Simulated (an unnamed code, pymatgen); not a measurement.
# Diffraction from FeRu3C with Fe on site 2 exchanged with Ru on site 1

Space group Pm-3m (no. 221), a = 3.9568 Å.

| site | atom | x | y | z |
| --- | --- | --- | --- | --- |
| 3c | Ru | 1/2 | 1/2 | 0 |
| 1a | Fe | 0 | 0 | 0 |
| 1b | C | 1/2 | 1/2 | 1/2 |

A made-up structure: cell and coordinates come from a PBEsol relaxation of a made-up starting structure.

The pattern is calculated, not measured: kinematic powder X-ray diffraction, neutral independent atoms without anomalous dispersion, Lorentz-polarisation factor of an unpolarised beam without monochromator (pymatgen; no thermal factor).

Radiation: Cu Kα1 X-rays, λ = 1.54056 Å; lines of intensity 0.1 or more. Sites are counted in the order of the table. The series: Fe on site 2 exchanged with Ru on site 1. At x = 0.4 the mixed sites hold 0.8667 Ru, 0.1333 Fe (multiplicity 3); 0.6 Fe, 0.4 Ru (multiplicity 1), and the other members scale with x.

The cell is held, so positions stay and only intensities move (strongest line of each pattern = 100). Lines of equal d are named together, the strongest family first.

```csv
2θ (°),hkl,x = 0,0.08,0.15,0.3,0.4
22.45,100,8.1,6.8,5.8,3.8,2.8
31.96,110,2.2,1.6,1.2,0.5,0.2
39.41,111,100.0,100.0,100.0,100.0,100.0
45.83,200,53.6,53.6,53.6,53.6,53.6
51.61,210,3.1,2.6,2.2,1.4,0.9
56.96,211,1.1,0.8,0.6,0.3,0.1
66.82,220,33.1,33.1,33.1,33.1,33.1
71.47,221+300,1.5,1.2,1.0,0.6,0.4
75.99,310,0.5,0.4,0.3,0.1,<0.1
```

Among lines that reach an intensity of 2 and stay in both lists, at x = 0.4 110 falls most (2.2 to 0.2). Each list is scaled to its own strongest line, so a change of that line moves all others; ratios of lines are what counts.

The contrast between Fe and Ru is 18 electrons for X-rays and 2.42 fm for neutrons (9.45 and 7.03 fm).

The same ends with neutrons of λ = 1.909 Å (isotropic B of 0.33 Å² (Ru), 0.5 Å² (Fe) and 0.72 Å² (C)), 2θ from 0° to 80°, the lines of either list (24 at most); a dash means under 0.1:

```csv
2θ (°),hkl,x = 0,0.4
27.92,100,4.8,8.2
39.89,110,22.3,16.4
49.40,111,72.8,72.8
57.69,200,100.0,100.0
65.29,210,4.2,7.0
72.44,211,15.6,11.6
```

Measured cost of this study's runs, whether or not they are used above (FeRu3C), all on 4 threads of Arm Neoverse V1, shared host:

| program | run | level | atoms | k-mesh | cutoff | runs | wall time |
| --- | --- | --- | --- | --- | --- | --- | --- |
| pymatgen | X-ray powder pattern | – | – | – | – | 5 | 1.4 to 1.5 s each |
| pymatgen | neutron powder pattern | – | – | – | – | 2 | 1.5 s each |
| unnamed code | cell relaxation | PBEsol, spin-polarised | 5 | 7×7×7 | 420 eV | 1 | 19 s |

[Logs are printed without paths, hosts, clocks, repeated set-up lines and the standing remarks that a program may print on its own settings, such as how far it seeks lower states.]

[A formula made up here can match a known compound.]
